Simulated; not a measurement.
## SnTeS monolayer, Janus: energy less the reference against strain, fitted and tested on a withheld row

System: SnTeS monolayer, Janus, 1 Sn, 1 S and 1 Te in the cell. From the study “SnTeS monolayer, Janus under biaxial strain in the plane of the sheet”.

Method: DFT PBE, scalar-relativistic, plane waves, PAW; PAW set soft_1. Settings shared by all rows: cutoff 420 eV. Spin-orbit coupling is left out, which can matter for the heavy elements here. The starting cell was built on a prototype and not taken from a measurement. Only the zone centre was solved, so an instability at another wavevector cannot show here.

Energies are extrapolated to zero smearing, and E0 is that at rest; the cell is clamped and the atoms are relaxed; all runs use 12×12×1 k points and Methfessel-Paxton smearing of 0.2 eV.

The table, with one value held back:

| strain (%) | energy less the reference (meV/atom) |
| --- | --- |
| -3 | 15.71 |
| -2 | 6.90 |
| -1 | 1.70 |
| 0 | 0.00 |
| 1 | ? |
| 2 | 6.17 |
| 3 | 13.41 |
| 4 | 23.06 |
| 5 | 35.01 |

Q: What energy less the reference should the row at strain = 1 % hold? Fit a suitable law to the other rows.

**Law.** Counted from rest, the energy starts with the square of the strain, and a cubic term holds the first anharmonic part. In symbols, E = c2 x² + c3 x³, x in %, with energy less the reference in meV/atom.

**Fit.** Least squares on 7 rows gives c2 = 1.6186 and c3 = -0.043709.

| strain (%) | computed | fit | computed − fit |
| --- | --- | --- | --- |
| -3 | 15.71 | 15.748 | -0.038 |
| -2 | 6.90 | 6.824 | 0.076 |
| -1 | 1.70 | 1.662 | 0.038 |
| 2 | 6.17 | 6.125 | 0.045 |
| 3 | 13.41 | 13.387 | 0.023 |
| 4 | 23.06 | 23.100 | -0.040 |
| 5 | 35.01 | 35.001 | 0.009 |

The cubic term is negative, so stretching costs less than compression of the same size.

**Prediction.** At strain = 1 % the law predicts 1.575 meV/atom. The computed value is 1.59 meV/atom, 0.015 above the prediction. The row lies between fitted rows, so this is an interpolation. The miss is smaller than the rms residual of the fit, 0.043.

Wall times in the study that this comes from, which may hold more runs than are used here (PBE, SnTeS, 3 atoms, cutoff 420 eV), all on 8 threads of Arm Neoverse N1, shared host:

| run | k-mesh | runs | wall time |
| --- | --- | --- | --- |
| cell relaxation | 6×6×1 | 1 | 14 s |
| cell relaxation | 12×12×1 | 2 | 24 to 27 s each |
| DFPT phonons | 12×12×1 | 9 | 77 to 96 s each |
| relaxation of atoms | 12×12×1 | 8 | 19 to 23 s each |

[Hosts, paths, dates, database ids (printed as entryN), source tags and the programs' standing remarks are cut or masked in the printed files.]
